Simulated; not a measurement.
# Pt(100) + 2 layers Ir(100) / 5.0 Å vacuum / Pt(100): current against voltage

How does Pt(100) + 2 layers Ir(100) / 5.0 Å vacuum / Pt(100) conduct as the bias rises, and where does the voltage fall?

Method: plane-wave DFT, PBE, PAW files; density and current solved under bias between two reservoirs (Landauer), atoms on ideal sites; PAW set soft_1.

### Step 1. Set-up

The cell holds 28 atoms: 26 Pt and 2 Ir. Its edges and angles: a = 2.773 Å, b = 2.773 Å, c = 69.802 Å, α = 90.0°, β = 90.0°, γ = 90.0°. It derives from Pt and Ir. Regions: left lead, 15 atoms (13 Pt and 2 Ir); right lead, 13 atoms (13 Pt). Vacuum lies along c.

### Step 2. The bias sweep

The density is solved on a 7×7 mesh with one point along the slab's normal, since vacuum closes the cell; the transmission takes a finer 16×16 mesh, because tunnelling weighs small parts of the zone. The current is taken at 300 K, and the energy step of 0.036 eV resolves that Fermi function; the density is filled with the wider smearing of 0.1 eV, which the coarser mesh needs. The outer part of each lead acts as a reservoir. Both signs of the bias are run because the two electrodes differ.

input.yaml

```yaml
crystal:
  lattice:
    - [2.7731313745, 0.0, 0.0]
    - [0.0, 2.7731313745, 0.0]
    - [0.0, 0.0, 69.8018681132]
  atoms:
    - { symbol: Pt, position: [0.0, 0.0, 0.100283849] }
    - { symbol: Pt, position: [0.5, 0.5, 0.1283762203] }
    - { symbol: Pt, position: [0.0, 0.0, 0.1564685917] }
    - { symbol: Pt, position: [0.5, 0.5, 0.184560963] }
    - { symbol: Pt, position: [0.0, 0.0, 0.2126533344] }
    - { symbol: Pt, position: [0.5, 0.5, 0.2407457057] }
    - { symbol: Pt, position: [0.0, 0.0, 0.2688380771] }
    - { symbol: Pt, position: [0.5, 0.5, 0.2969304484] }
    - { symbol: Pt, position: [0.0, 0.0, 0.3250228198] }
    - { symbol: Pt, position: [0.5, 0.5, 0.3531151911] }
    - { symbol: Pt, position: [0.0, 0.0, 0.3812075625] }
    - { symbol: Pt, position: [0.5, 0.5, 0.4092999338] }
    - { symbol: Pt, position: [0.0, 0.0, 0.4373923052] }
    - { symbol: Ir, position: [0.5, 0.5, 0.4646177853] }
    - { symbol: Ir, position: [0.0, 0.0, 0.4909763741] }
    - { symbol: Pt, position: [0.0, 0.0, 0.5626076948] }
    - { symbol: Pt, position: [0.5, 0.5, 0.5907000662] }
    - { symbol: Pt, position: [0.0, 0.0, 0.6187924375] }
    - { symbol: Pt, position: [0.5, 0.5, 0.6468848089] }
    - { symbol: Pt, position: [0.0, 0.0, 0.6749771802] }
    - { symbol: Pt, position: [0.5, 0.5, 0.7030695516] }
    - { symbol: Pt, position: [0.0, 0.0, 0.7311619229] }
    - { symbol: Pt, position: [0.5, 0.5, 0.7592542943] }
    - { symbol: Pt, position: [0.0, 0.0, 0.7873466656] }
    - { symbol: Pt, position: [0.5, 0.5, 0.815439037] }
    - { symbol: Pt, position: [0.0, 0.0, 0.8435314083] }
    - { symbol: Pt, position: [0.5, 0.5, 0.8716237797] }
    - { symbol: Pt, position: [0.0, 0.0, 0.899716151] }
kpoints:
  mp_grid: { grid: [7, 7, 1] }
hamiltonian:
  xc: pbe
  pseudopotentials: { kind: paw, paw: { folder: soft_1 } }
scf:
  occupations: { method: fermi_dirac, width: 0.1 }
  max_iter: 80
output:
  current_voltage:
    leads: [[5, 7], [20, 22]]
    bias: [0.5, -0.5, 1.0, -1.0]
    kmesh: [16, 16]
    de: 0.036
    electrode_ends: [14, 15]
  write_potential: true
  write_density: true
  volumetric_format: npy
  elf: true
```

On the command line:

```console
$ dft run input.yaml --threads 4 --pin off --max-ram 15360MiB --backend cpu --events-out ev --progress --plain --runs-dir out
```

Numbers of over 12 decimals in the logs are rounded to 6 here.

The program printed:

```text
Engine: dft, aarch64-unknown-linux-gnu
Pseudopotentials: kind: paw
Pseudopotential: Pt, paw, valence charge 18, recommended cutoff 420 eV (normal), soft_1/Pt.paw
Pseudopotential: Ir, paw, valence charge 17, recommended cutoff 420 eV (normal), soft_1/Ir.paw
Functional definition: PBE
  parameter kappa = 0.804
  parameter beta = 0.066725
  exchange = pbe_x(kappa = kappa, mu = beta*pi^2/3)
  correlation = pbe_c(beta = beta)
Crystal: 28 atoms, lattice volume = 536.794 Å³
Basis set: ecut = 420 eV, 10693 PW (Γ)
Bands: 302, of which v1, the nominal top of the filled ones, is band 251 counted from 1 (250 counted from 0)
Symmetry: 8 space group operations
Space group: P4mm (ITA 99), of the structure as read, at distance tolerance 8.1e-5 Å
k-points: 10 of 49
Non-local potential: Pt, projectors of the file, l = 0: 3, l = 1: 2, l = 2: 2, l = 3: 1
Non-local potential: Ir, projectors of the file, l = 0: 3, l = 1: 2, l = 2: 2, l = 3: 1
PAW form: soft (Blöchl's): semilocal exchange-correlation on the pseudo side does not see the compensation charge
PAW one-centre angular grid: Pt, 590 points (default); XC on 64 Gauss nodes
PAW one-centre angular grid: Ir, 590 points (default); XC on 64 Gauss nodes
Initial wavefunctions: pseudopotential atomic-orbital guess
Functional: x = pbe(κ = 0.804, μ = 0.219515), c = pbe(β = 0.066725)
SCF iter   1: F=—  HF=-349525.806087 eV  |F-HF|=—  |Δ(HF+E_count)|=         —  Δρ=9.77e-2  dr2=1.15e3  ethr=3.10e-3  ⟨swp⟩=6.1  Hψ=11300  notcnv=0  defer=88
preconditioner: auto → LDOS  [metal: Δε(μ)=0.006 eV  Ē_g=8.089 eV  σ=0.100 eV  W_gap=0.01  n_scr=190 (ndim 8)  ℏωp=26.7 eV  f_vac=0.191  D(μ)=44.52/eV (n_scr^D=558)  β→1.0]
SCF iter   2: F=—  HF=-349524.497159 eV  |F-HF|=—  |Δ(HF+E_count)|=    1.31e0  Δρ=1.03e-1  dr2=1.52e3  ethr=3.10e-3  ⟨swp⟩=3.0  Hψ=7014  notcnv=0  defer=229
SCF iter   3: F=—  HF=-349512.668370 eV  |F-HF|=—  |Δ(HF+E_count)|=    1.18e1  Δρ=1.85e-2  dr2=4.92e1  ethr=3.10e-3  ⟨swp⟩=2.5  Hψ=5510  notcnv=0  defer=262
SCF iter   4: F=—  HF=-349512.405477 eV  |F-HF|=—  |Δ(HF+E_count)|=   2.63e-1  Δρ=6.94e-3  dr2=3.84e0  ethr=3.10e-3  ⟨swp⟩=1.8  Hψ=3197  notcnv=0  defer=258
SCF iter   5: F=—  HF=-349512.320015 eV  |F-HF|=—  |Δ(HF+E_count)|=   8.55e-2  Δρ=2.02e-3  dr2=2.24e-1  ethr=7.66e-4  ⟨swp⟩=2.0  Hψ=4066  notcnv=0  defer=255
SCF iter   6: F=—  HF=-349512.314394 eV  |F-HF|=—  |Δ(HF+E_count)|=   5.62e-3  Δρ=9.55e-4  dr2=4.63e-2  ethr=4.47e-5  ⟨swp⟩=1.7  Hψ=3541  notcnv=0  defer=248
SCF iter   7: F=—  HF=-349512.313689 eV  |F-HF|=—  |Δ(HF+E_count)|=   7.05e-4  Δρ=4.57e-4  dr2=4.40e-3  ethr=9.23e-6  ⟨swp⟩=1.6  Hψ=3196  notcnv=0  defer=248
SCF iter   8: F=—  HF=-349512.313714 eV  |F-HF|=—  |Δ(HF+E_count)|=   2.56e-5  Δρ=2.39e-4  dr2=1.22e-3  ethr=8.76e-7  ⟨swp⟩=2.0  Hψ=4376  notcnv=0  defer=248
SCF iter   9: F=—  HF=-349512.313586 eV  |F-HF|=—  |Δ(HF+E_count)|=   1.28e-4  Δρ=8.49e-5  dr2=1.84e-4  ethr=2.44e-7  ⟨swp⟩=2.2  Hψ=4265  notcnv=0  defer=248
SCF iter  10: F=—  HF=-349512.313610 eV  |F-HF|=—  |Δ(HF+E_count)|=   2.33e-5  Δρ=5.03e-5  dr2=1.10e-4  ethr=3.67e-8  ⟨swp⟩=2.6  Hψ=4599  notcnv=0  defer=248
SCF iter  11: F=—  HF=-349512.313595 eV  |F-HF|=—  |Δ(HF+E_count)|=   1.42e-5  Δρ=2.25e-5  dr2=2.43e-5  ethr=2.19e-8  ⟨swp⟩=2.0  Hψ=3690  notcnv=0  defer=248
SCF iter  12: F=—  HF=-349512.312817 eV  |F-HF|=—  |Δ(HF+E_count)|=   7.78e-4  Δρ=8.30e-6  dr2=1.99e-6  ethr=4.84e-9  ⟨swp⟩=2.0  Hψ=4117  notcnv=0  defer=248
SCF iter  13: F=—  HF=-349512.312817 eV  |F-HF|=—  |Δ(HF+E_count)|=   6.89e-8  Δρ=3.07e-6  dr2=1.85e-7  ethr=3.96e-10  ⟨swp⟩=2.0  Hψ=3952  notcnv=0  defer=248
SCF iter  14: F=-349512.312817 eV  HF=-349512.312817 eV  |F-HF|=3.46e-8  |Δ(HF+E_count)|=   9.31e-9  Δρ=1.46e-6  dr2=3.88e-8  ethr=1.99e-11  ⟨swp⟩=12.8  Hψ=11510  notcnv=0
SCF 1 converged in 14 iterations: F = -349512.312817 eV  dr2 = 3.88e-8
[...]
bias +0 V, iteration  1: dr2 2.52e-1 eV, mean Fermi level 17.2339 eV
bias +0 V, iteration  2: dr2 7.64e-3 eV, mean Fermi level 17.2324 eV
bias +0 V, iteration  3: dr2 3.14e-3 eV, mean Fermi level 17.2344 eV
bias +0 V, iteration  4: dr2 1.96e-4 eV, mean Fermi level 17.2348 eV
bias +0 V, iteration  5: dr2 5.09e-5 eV, mean Fermi level 17.2353 eV
bias +0 V, iteration  6: dr2 1.04e-5 eV, mean Fermi level 17.2350 eV
bias +0 V, iteration  7: dr2 1.84e-6 eV, mean Fermi level 17.2351 eV
bias +0 V, iteration  8: dr2 3.61e-7 eV, mean Fermi level 17.2350 eV
bias +0 V, iteration  9: dr2 3.32e-8 eV, mean Fermi level 17.2350 eV
bias +0.5 V, iteration  1: dr2 2.84e3 eV, mean Fermi level 17.2501 eV
bias +0.5 V, iteration  2: dr2 4.53e2 eV, mean Fermi level 17.2279 eV
bias +0.5 V, iteration  3: dr2 6.63e0 eV, mean Fermi level 17.2209 eV
bias +0.5 V, iteration  4: dr2 8.41e-2 eV, mean Fermi level 17.2222 eV
bias +0.5 V, iteration  5: dr2 1.39e-2 eV, mean Fermi level 17.2227 eV
[...]
bias -1 V, iteration  6: dr2 7.15e-4 eV, mean Fermi level 17.2626 eV
bias -1 V, iteration  7: dr2 1.52e-5 eV, mean Fermi level 17.2626 eV
bias -1 V, iteration  8: dr2 5.07e-6 eV, mean Fermi level 17.2627 eV
bias -1 V, iteration  9: dr2 2.89e-7 eV, mean Fermi level 17.2627 eV
bias -1 V, iteration 10: dr2 7.11e-8 eV, mean Fermi level 17.2627 eV
transmission: 230 of 2295 steps passed
transmission: 459 of 2295 steps passed
[...]
transmission: 2295 of 2295 steps passed
WARN: The output density's exchange-correlation potential varies sharply where the density is thin. Do not read a vacuum level from v_tot or v_xc, or from such a field of the output density. On a cell that repeats whose density bears no net charge and no dipole along the vacuum's axis use v_es (v_loc + v_h of the components); under efield.dipole_correction with no amplitude use v_es + v_field, which holds any externa [...]
SCF converged after 14 iterations
Free energy (F): -349512.312817 eV
Harris-Foulkes:  -349512.312817 eV  (|F-HF|=3.46e-8)
Internal energy: -349510.765788 eV  (E = F + TS)
E sigma→0 (E₀):  -349511.539303 eV
Entropy (-TS):   -1.547029 eV (-55.251 meV/atom)
Fermi energy:    17.229394 eV
--- Per-component energies (eV) ---
  E_band       = -6640.680134
  E_kinetic    = 16604.365775
  E_local      = -878566.442757  (includes V_loc(G=0)·N_el)
  E_nonlocal   = 5681.943756
  E_hartree    = 433012.567568
  E_xc         = -6499.802957
  E_vxc        = -7567.571401  (∫ρ·V_xc dr)
  E_paw        = -265111.829661  (= ΣΔE_a)
  E_vpaw       = -8818.064021  (= ΣTr[D̂ρ^β])
  E_aug_tail   = 0.029932  (compensation charges beyond the density's cutoff)
  E_ewald      = 345368.402555
  E_smearing   = -1.547029  (= −TS)
  E_closure    = 0.000000  (closes the sum)
  Σ components = -349512.312817   (vs F -349512.312817, Δ=0.00e0)
--- Band table (eV; the first three rows and the last of 10) ---
  k-point 0: bands = [... 247 lower, 16.7829, 16.7829, 16.8064, 16.8523, 16.8982, 16.9411, 17.0166, 17.0352, ... 47 higher]
  k-point 1: bands = [... 247 lower, 16.4963, 16.5040, 16.5365, 16.5960, 16.6338, 16.7739, 16.7781, 16.9016, ... 47 higher]
  k-point 2: bands = [... 247 lower, 16.6790, 16.7503, 16.8228, 16.8397, 16.9355, 16.9361, 16.9475, 17.0231, ... 47 higher]
  k-point 9: bands = [... 247 lower, 17.8445, 17.8507, 17.8617, 17.8896, 18.1523, 18.1888, 18.5800, 18.8708, ... 47 higher]
--- Current–voltage curve ---
  leads      : [5, 7] from 7.00 to 30.53 and [20, 22] from 39.27 to 62.80 Å, reservoirs outside 21.97 and 47.83
  electrodes : end at 34.27 and 39.27 Å
  density    : 316 bands, filled at a thermal energy of 1.000e-1 eV; current at 300 K
  bias (V)   current (A)   every other point   every other energy   edges, levels   drop (V)   electrons moved   misfit (meV)   iterations
        +0      0.0000e0            0.0000e0             0.0000e0        0.0000e0     +0.000            0.00e0           41.1   9
      +0.5     3.2465e-6           3.0752e-6            3.2436e-6       3.8707e-8     +0.491           7.95e-3           42.7   11
      -0.5    -2.6109e-6          -2.3239e-6           -2.6286e-6       1.4649e-7     -0.491          -8.86e-3           41.1   7
        +1     5.9149e-6           5.7325e-6            5.9213e-6       3.2994e-8     +0.984           1.56e-2           44.1   11
        -1    -4.9767e-6          -4.9077e-6           -4.9901e-6       1.2897e-7     -0.981          -1.72e-2           41.5   10
  At 0 V the conductance is 5.9584e-6 S, 7.7480e13 S/m².
```

The job ended after 32 min (4 threads of Arm Neoverse V1, shared host; peak memory 4.3 GiB; 1.5 h of CPU time).

Reading the cycles: dr2 is the Hartree energy of the density residual (eV), the measure of convergence; HF is the Harris–Foulkes estimate of the energy, which meets the free energy F at convergence.

This step gave:

* free energy: -349512.3128 eV
* energy at zero smearing: -349511.5393 eV
* Fermi energy: 17.23 eV
* conductance at 0 V: 7.75e13 S/m²
* conductance at 0 V per cell: 0.07690 G₀
* current at 0.5 V: 3.25e-6 A
* voltage drop at 0.5 V: 0.4912 V
* current at -0.5 V: -2.61e-6 A
* voltage drop at -0.5 V: -0.4912 V
* current at 1 V: 5.91e-6 A
* voltage drop at 1 V: 0.9841 V
* current at -1 V: -4.98e-6 A
* voltage drop at -1 V: -0.9808 V
* cell area: 7.690 Å²
* I/V at the lowest positive bias, per cell: 0.08380 G₀

Cell area 7.690 Å². Current through one cell, I against bias:

```
bias (V)  current through one cell, I (μA)
  -1.000                             -4.98
  -0.500                             -2.61
   0.000                                 0
   0.500                              3.25
   1.000                              5.91
```

Curves for up to five of the biases; the window between the two Fermi levels is ±V/2. Transmission per spin, zone mean against energy, zero at the mean Fermi level; read off at these points:

```
energy (eV)     0 V   0.5 V  -0.5 V     1 V    -1 V
     -0.792       -       -       -  0.0341   0.117
     -0.720       -       -       -  0.0499   0.111
     -0.648       -       -       -  0.0531   0.106
     -0.612       -       -       -  0.0588   0.112
     -0.540       -  0.0859   0.176  0.0482   0.142
     -0.468       -  0.0890   0.143  0.0600   0.123
     -0.396       -  0.0909   0.109  0.0647   0.130
     -0.360       -  0.0888  0.0975  0.0695   0.137
     -0.288   0.122  0.0910   0.111  0.0776   0.104
     -0.216  0.0923  0.0959   0.113  0.0790  0.0672
     -0.144  0.0897  0.0998  0.0994  0.0777  0.0494
     -0.108  0.0973   0.104   0.118  0.0753  0.0426
     -0.036  0.0837  0.0830  0.0720  0.0813  0.0415
      0.000  0.0744  0.0816  0.0512  0.0878  0.0406
      0.036  0.0683  0.0744  0.0502  0.0916  0.0437
      0.108  0.0806  0.0666  0.0498  0.0953  0.0377
      0.144  0.0687  0.0846  0.0428   0.104  0.0349
      0.216  0.0524  0.0603  0.0379  0.0819  0.0362
      0.288  0.0404  0.0609  0.0328  0.0686  0.0549
      0.360       -  0.0746  0.0308  0.0668  0.0791
      0.396       -  0.0568  0.0301  0.0807  0.0544
      0.468       -  0.0438  0.0345  0.0640  0.0445
      0.540       -  0.0389  0.0416  0.0610  0.0438
      0.612       -       -       -  0.0658  0.0439
      0.648       -       -       -  0.0530  0.0439
      0.720       -       -       -  0.0413  0.0433
      0.792       -       -       -  0.0451  0.0427
```

The open channels of the leads at 0 V, zone mean by energy, zero at the Fermi level:

```
energy (eV)  channels left  channels right
     -0.288           2.31            2.34
     -0.252           2.45            2.44
     -0.216           2.45            2.33
     -0.180           2.45            2.42
     -0.144           2.48            2.52
     -0.108           2.53            2.55
     -0.072           2.25            2.30
     -0.036           2.16            2.18
      0.000           1.99            2.11
      0.036           1.72            1.75
      0.072           1.61            1.69
      0.108           1.43            1.43
      0.144           1.35            1.35
      0.180           1.27            1.32
      0.216           1.18            1.18
      0.252           1.14            1.18
      0.288           1.11            1.13
```

The Hartree potential energy less that at 0 V, planar mean by z:

```
z (Å)  0.5 V (eV)  -0.5 V (eV)  1 V (eV)  -1 V (eV)
  2.5       0.103      -0.0990     0.207     -0.196
  5.0       0.212       -0.209     0.424     -0.417
  7.5       0.237       -0.236     0.475     -0.471
 10.0       0.237       -0.236     0.476     -0.471
 12.5       0.237       -0.236     0.475     -0.471
 15.0       0.236       -0.235     0.474     -0.470
 17.5       0.234       -0.233     0.469     -0.465
 20.0       0.232       -0.232     0.466     -0.463
 22.5       0.234       -0.233     0.471     -0.466
 25.0       0.234       -0.233     0.471     -0.465
 27.5       0.233       -0.231     0.467     -0.461
 30.0       0.231       -0.231     0.462     -0.461
 32.5       0.207       -0.227     0.414     -0.453
 35.0       0.211       -0.230     0.417     -0.458
 37.5      -0.149        0.144    -0.310      0.277
 40.0      -0.254        0.253    -0.509      0.493
 42.5      -0.257        0.258    -0.515      0.515
 45.0      -0.259        0.259    -0.518      0.518
 47.5      -0.258        0.260    -0.516      0.519
 50.0      -0.257        0.258    -0.513      0.516
 52.5      -0.259        0.260    -0.517      0.522
 55.0      -0.261        0.263    -0.521      0.526
 57.5      -0.261        0.263    -0.522      0.526
 60.0      -0.262        0.264    -0.523      0.528
 62.5      -0.262        0.263    -0.523      0.527
 65.0      -0.226        0.230    -0.451      0.461
 67.5      -0.115        0.119    -0.228      0.240
```

Valence density in the ca plane at fractional y = 0.000, with atoms of Pt and Ir within 0.2 Å of it. It is the smooth field of the valence electrons, not physical close to the nuclei.

Ten even steps from '0' (0 e/Å³) to '9' (11 e/Å³), each cell a mean:
```
20000003786100000047851000002675200000000037
00000001342000000013420000001232000000000013
00000000010000000000000000000000000000000000
00000000000000000000000000000000000000000000
00000000000000000000000000000000000000000000
00000000121000000012210000000121000000000002
10000002564100000026630000001464100000000025
20000003897200000149961000003786200000000048
```
Columns run along c (16.0 Å, from fractional 0.34 to 0.57 of the cell), rows up along a (2.8 Å). Atoms in or near the plane, at fractional coordinates: Pt at (0.38, 0.00), Pt at (0.44, 0.00), Ir at (0.49, 0.00), Pt at (0.56, 0.00).

ELF in the ca plane at fractional y = 0.000, with atoms of Pt and Ir within 0.2 Å of it. It is the smooth field of the valence electrons, not physical close to the nuclei.

Ten even steps from '0' (0.01) to '9' (0.59), each cell a mean:
```
84322358999742223689996422358989853200024699
54333346887543333468874433445898643100023478
44444444554444444445544444444466543100013445
44444444444444444444444455544456653100012455
34444443444344444444444455444455543100012444
44333345676443333457754444444687543100013457
74322347998643223589985433347999743100023589
85322359999842223699997422359879953200024699
```
Columns run along c (16.0 Å, from fractional 0.34 to 0.57 of the cell), rows up along a (2.8 Å). Atoms in or near the plane, at fractional coordinates: Pt at (0.38, 0.00), Pt at (0.44, 0.00), Ir at (0.49, 0.00), Pt at (0.56, 0.00).

Electrostatic potential energy in the ca plane at fractional y = 0.000, with atoms of Pt and Ir within 0.2 Å of it. With pseudopotentials it is smooth inside the atoms' cores, unlike the true potential.

Values in eV, 5 rows by 16 columns, each cell a mean:
```
  5  20  -5 -46   8  19  -9 -45  10  18 -25 -33  18  23  20 -24
 16  18  14  -1  16  18  12  -1  16  17   7   4  21  23  22   8
 18  17  18  14  18  17  17  14  17  16  16  16  22  23  22  17
 13  18   8 -19  14  18   5 -18  15  17  -4 -10  20  23  21  -3
  1  20 -10 -51   5  20 -15 -50   8  18 -31 -40  17  23  20 -30
```
Columns run along c (16.0 Å, from fractional 0.34 to 0.57 of the cell; values clipped at the 3rd and 97th percentile), rows up along a (2.8 Å). Atoms in or near the plane, at fractional coordinates: Pt at (0.38, 0.00), Pt at (0.44, 0.00), Ir at (0.49, 0.00), Pt at (0.56, 0.00).

The biased cycles converged, and the potential of a lead differs from one period to the next by at most 44 meV, within some hundredths of an eV as wanted.

By hand: at 1 V the transmission averages 0.0772 per spin between −V/2 and V/2, so I ≈ G0 T V = 7.748×10⁻⁵ S × 0.0772 × 1 V = 6.0e-6 A, against 5.9e-6 A from the program's sum.

### Step 3. Slope of the curve

This step: plane-wave DFT, PBE, PAW files; density and current solved under bias between two reservoirs (Landauer), differences of the sweep; PAW set soft_1.

The dI/dV by differences by bias:

```
bias (V)  dI/dV by differences (G0 a cell)
  -0.750                            0.0611
  -0.250                            0.0674
   0.250                            0.0838
   0.750                            0.0689
```

Rectification, by row:

```
|V| (V)  I(+V) / |I(-V)|
    0.5            1.243
      1            1.189
```

### Step 4. What came out

| Quantity | Value |
| --- | --- |
| conductance at 0 V | 7.7e13 S/m² |
| current density at -1 V | -6.47e13 A/m² |
| current density at -0.5 V | -3.40e13 A/m² |
| current density at 0.5 V | 4.22e13 A/m² |
| current density at 1 V | 7.69e13 A/m² |
| voltage drop at 1 V | 0.984 V |

What this shows: The junction passes 7.7e13 A/m² at 1 V and has a conductance of 7.7e13 S/m² at 0 V. With 0.077 G0 per surface cell the junction lies between tunnelling and contact. 98.4 % of the bias falls between the cuts in the two leads at 1 V, the rest at the reservoirs. From 0.5 to 1 V in size, I/V changes by a factor of 0.91 on the positive branch (near linear) and 0.95 on the negative one (near linear). At ±1 V the current is 1.2 times larger when the lower lead has the higher Fermi level, and the half mesh gives the same sense (1.2). On every other k-point the current differs by up to 11 % (at -0.5 V), so the mesh isn't converged. Spin-orbit coupling is left out, which matters for Ir and Pt. Ir(100) is stretched by 2.1 % in plane to fit Pt(100), at its own atomic volume.

[Logs are printed without paths, hosts, clocks, repeated set-up lines and the standing remarks that a program may print on its own settings, such as how far it seeks lower states.]

[Hosts, paths, dates, database ids (printed as entryN), source tags and the programs' standing remarks are cut or masked in the printed files.]
